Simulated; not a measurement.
# Scatterers in a linear Hg-Br chain, part 4 of 4

Which defect blocks the current most, and in which spin?

DFT PBE, plane waves, PAW; relaxation of a chain's period (the session's first sound run).

So far, conductance of the junction (G₀): step 5 (transmission between the leads, 14 atoms, spin collinear, defect one Hg …) 0.286; step 8 (the open system, 15 atoms, spin none, defect H set into the chain) 0.735.

## (10) A repeat with changed settings

This step: DFT PBEsol, plane waves, PAW; transmission of a junction in a chain; changed: scf.convergence.dr2_threshold = 1e-09, scf.occupations.width = null, scf.occupations.method = "tetrahedron", hamiltonian.xc = "pbesol".

System of this step: linear Hg-Br chain, one Hg replaced by Rh. The cell holds 14 atoms: 6 Hg, 7 Br and 1 Rh. Cell: a = 7.500 Å, b = 7.500 Å, c = 37.578 Å, α = 90.0°, β = 90.0°, γ = 90.0°. Regions: held atoms, 12 atoms (6 Hg and 6 Br); free atoms, 2 atoms (1 Rh and 1 Br). Vacuum lies along a and b. The structure's axis is c.

The atoms of the transmission run (one Hg replaced by Rh) are kept and the input is varied, to see whether the result depends on it.

File input.yaml:

```yaml
crystal:
  lattice:
    - [7.5, 0.0, 0.0]
    - [0.0, 7.5, 0.0]
    - [0.0, 0.0, 37.5775562155]
  atoms:
    - { symbol: Hg, position: [0.5, 0.5, 1.0e-10] }
    - { symbol: Br, position: [0.5, 0.5, 0.0710864221] }
    - { symbol: Hg, position: [0.5, 0.5, 0.1421728441] }
    - { symbol: Br, position: [0.5, 0.5, 0.2132592661] }
    - { symbol: Hg, position: [0.5, 0.5, 0.2843456876] }
    - { symbol: Br, position: [0.5, 0.5, 0.3554321096] }
    - { symbol: Rh, position: [0.5, 0.5, 0.4195119285], spin: 1.47 }
    - { symbol: Br, position: [0.5, 0.5, 0.4822200244], spin: 0.19 }
    - { symbol: Hg, position: [0.5, 0.5, 0.5734814686] }
    - { symbol: Br, position: [0.5, 0.5, 0.6445678901] }
    - { symbol: Hg, position: [0.5, 0.5, 0.7156543121] }
    - { symbol: Br, position: [0.5, 0.5, 0.7867407341] }
    - { symbol: Hg, position: [0.5, 0.5, 0.8578271561] }
    - { symbol: Br, position: [0.5, 0.5, 0.9289135781] }
magnetization:
  spin_polarized: true
kpoints:
  mp_grid: { grid: [1, 1, 4] }
scf:
  occupations: { method: tetrahedron }
  convergence: { dr2_threshold: 1.0e-09 }
hamiltonian:
  xc: pbesol
output:
  transmission:
    e_range: [-2, 2]
    de: 0.035
    kmesh: [1, 1]
    reduced_basis: true
    leads: [[12, 0]]
  dos: { projected: true, e_range: [-4, 3] }
  write_potential: true
  write_density: true
  volumetric_format: npy
```

The run is started by

```bash
dft run input.yaml --threads 4 --pin off --max-ram 8192MiB --backend cpu --events-out ev --progress --plain --runs-dir out
```

Numbers of over 12 decimals in the logs are rounded to 6 here.

The program printed:

```text
[...]
Crystal: 14 atoms, lattice volume = 2113.738 Å³
Basis set: ecut = 420 eV, 41389 PW (Γ)
Bands: 113, of which v1, the nominal top of the filled ones, is band 93 counted from 1 (92 counted from 0)
Symmetry: 8 space group operations
[...]
k-points: 3 of 4 (time reversal used)
[...]
Starting moments: Σ|m| = 1.66 μB on 2 of 14 sites
[...]
SCF iter   1: F=—  HF=-107501.550249 eV  |F-HF|=—  |Δ(HF+E_count)|=         —  Δρ=1.02e-2 (↑6.32e-3 ↓1.02e-2)  dr2=1.11e1  dr2_m=3.63e-1  M=2.000 μB ∫|m|=2.006 μB  β_m=0.30  ethr=3.10e-3  ⟨swp⟩=12.2  Hψ=3165  notcnv=0  defer=7
[...]
SCF iter  30: F=-107499.231983 eV  HF=-107499.231983 eV  |F-HF|=4.37e-10  |Δ(HF+E_count)|=  3.78e-10  Δρ=1.17e-7 (↑9.02e-8 ↓1.17e-7)  dr2=6.72e-10  dr2_m=1.86e-10  M=2.000 μB ∫|m|=2.644 μB  ethr=1.00e-12  ⟨swp⟩=10.2  Hψ=2531  notcnv=0
SCF 1 converged in 30 iterations: F = -107499.231983 eV  dr2 = 6.72e-10
[...]
transmission: 94 of 564 steps passed
transmission: 141 of 564 steps passed
[...]
transmission: 564 of 564 steps passed
[...]
this state was not tested for a lower state beside it, because cold or Methfessel-Paxton smearing, or corrected tetrahedra, fill the levels in a way that the test cannot read (fill_not_monotonic; see scf.lower_state_search)
SCF converged after 30 iterations
Magnetization: 2.0000 μB (94.0000 up, 92.0000 down)
Absolute magnetization: 2.6257 μB (∫|ρ↑−ρ↓|, with the PAW one-centre terms)
[...]
Per-site moments (μB) at R_I (Å): [(-0.012699, 1.101892), (0.00021484, 1.101892), (-0.010438, 1.101892), (-0.028401, 1.101892), (-0.0099807, 1.101892), (0.106222, 0.993285), (1.411461, 0.972022), (0.189108, 0.972022), (-0.015589, 1.101892), (-0.029982, 1.101892), (-0.012491, 1.101892), (-0.00178301, 1.101892), (-0.012915, 1.101892), (-0.028137, 1.101892)]
Free energy (F): -107499.231983 eV
[...]
Internal energy: -107499.231983 eV  (E = F + TS)
E sigma→0 (E₀):  -107499.231983 eV
Fermi energy:    -2.828051 eV
[...]
--- Band table (eV; the first three rows and the last of 6) ---
  k-point 0 ↑: bands = [... 89 lower, -3.7534, -3.7534, -3.6034, -3.5987, -3.2604, -2.6571, -1.8602, -0.9701, ... 16 higher]
  k-point 1 ↑: bands = [... 89 lower, -3.7534, -3.7534, -3.6034, -3.5987, -3.3240, -2.6853, -1.8116, -0.9980, ... 16 higher]
  k-point 2 ↑: bands = [... 89 lower, -3.7534, -3.6034, -3.5987, -3.5534, -3.4678, -2.7097, -1.7632, -1.0282, ... 16 higher]
  k-point 2 ↓: bands = [... 89 lower, -3.1177, -2.8330, -2.8281, -2.5648, -2.5648, -2.5644, -1.7735, -1.0361, ... 16 higher]
--- Transmission ---
  basis      : 497 plane waves across, 47 finite elements along
  points     : 1, standing for a mesh of 1 x 1
[...]
filled         : 140.8 meV over the level at which it is neutral
    channels       : 1.000000e0 up, 1.000000e0 down
[...]
junction   : crystal 0 to crystal 0, 3.31 to 35.54 Å
    transmission   : 2.668999e-3 up, 7.808890e-1 down
[...]
conductance    : 4.9803e13 S/m² at 300 K (4.9436e13 on every other energy)
[...]
resistance     : 5.6398e-3 Ω µm² beyond half of each lead's own
```

The job ended after 60 s (4 threads of AMD EPYC 9R45, shared host; peak memory 4.4 GiB; 3.6 min of CPU time).

Numbers from this step:

```yaml
total_moment: 2 μB
absolute_moment: 2.626 μB
transmission_at_the_energy_nearest_the_fermi_level_spin_up: 0.002669
transmission_at_the_energy_nearest_the_fermi_level_spin_down: 0.7809
step_of_the_lead_s_hamiltonian: 109.9 meV
conductance_of_the_junction: 0.3616 G₀
```

Table of transmission by energy, zero at the Fermi level:

```tsv
energy (eV)	spin up	spin down
-2.000	0.302	0.241
-1.790	0.395	0.290
-1.615	0.406	0.282
-1.405	0.420	0.270
-1.195	0.465	0.270
-0.985	0.583	0.284
-0.810	0.787	0.305
-0.670	0.913	0.330
-0.600	0.779	0.346
-0.390	0.118	0.424
-0.215	0.00733	0.572
-0.040	0.00128	0.808
-0.005	0.00267	0.781
0.205	0.0133	0.0851
0.415	0.0215	2.5e-4
0.590	0.0257	0.00417
0.800	0.0283	0.0115
1.010	0.0290	0.0159
1.185	0.0285	0.0178
1.395	0.0268	0.0183
1.605	0.0237	0.0169
1.815	0.0186	0.0133
```

Table of open channels of the lead by energy, zero at the Fermi level:

```tsv
energy (eV)	spin up	spin down
-2.000	3	3
-1.790	1	1
-1.615	1	1
-1.405	1	1
-1.195	1	1
-0.985	1	1
-0.810	1	1
-0.600	1	1
-0.390	1	1
-0.215	1	1
-0.005	1	1
0.205	1	1
0.415	1	1
0.590	1	1
0.800	1	1
1.010	1	1
1.185	1	1
1.395	1	1
1.605	1	1
1.815	1	1
```

Site moment by atom:

```tsv
atom	site moment (μB)
Hg1	-0.01
Br2	0.00
Hg3	-0.01
Br4	-0.03
Hg5	-0.01
Br6	0.11
Rh7	1.41
Br8	0.19
Hg9	-0.02
Br10	-0.03
Hg11	-0.01
Br12	0.00
Hg13	-0.01
Br14	-0.03
```

It took 60 s against 3.4 min for the run it varies, and the conductance is 0.362 G₀ against 0.286 G₀.

Side by side:

```tsv
quantity	this run	the run it varies	difference
total moment (μB)	2	2.1529	-0.153
absolute moment (μB)	2.6257	2.5682	0.0575
transmission at the energy nearest the Fermi level, spin up	0.0026690	0.013464	-0.0108
transmission at the energy nearest the Fermi level, spin down	0.78089	0.59457	0.186
conductance of the junction (G₀)	0.36156	0.28576	0.0758
```

One result that differs is the transmission at the energy nearest the Fermi level, spin up, 0.00267 against 0.0135.

## (11) Summary of results

| Item | Value |
| --- | --- |
| conductance of the perfect wire | 1.000 G₀ |
| conductance, one Hg replaced by Rh | 0.286 G₀ (one error term of 135 %, so a rough value at best) |
| thermopower, one Hg replaced by Rh | 44.5 μV/K (rough, as the conductance is) |
| spin polarisation of T at the Fermi level, one Hg replaced by Rh | -95.3 % |
| conductance, H set into the chain | 0.735 G₀ |
| thermopower, H set into the chain | -0.260 μV/K |

The lowest conductance comes with one Hg replaced by Rh (0.286 G₀) and the highest with H set into the chain (0.735 G₀). With one Hg replaced by Rh, 29 % of the conductance of that run's own lead (1.000 G₀) is left. With H set into the chain, 74 % of the conductance of that run's own lead (1.000 G₀) is left. Transport is coherent and elastic here: the atoms are frozen, so scattering by vibrations plays no part. The free region is short: held atoms still bear up to 1.0 eV/Å after a relaxation. Spin-orbit coupling is left out, which matters for the bands of heavy atoms. No search over magnetic orders was made; another may lie lower. In 3 runs the program finds the step of the lead's Hamiltonian too large, so longer leads may change the transmission. One term of the program's error estimate for a conductance, of a junction or of the perfect wire, reaches 135 % in this session.

[Logs are printed without paths, hosts, clocks, repeated set-up lines and the standing remarks that a program may print on its own settings, such as how far it seeks lower states.]

[Hosts, paths, dates, database ids (printed as entryN), source tags and the programs' standing remarks are cut or masked in the printed files.]
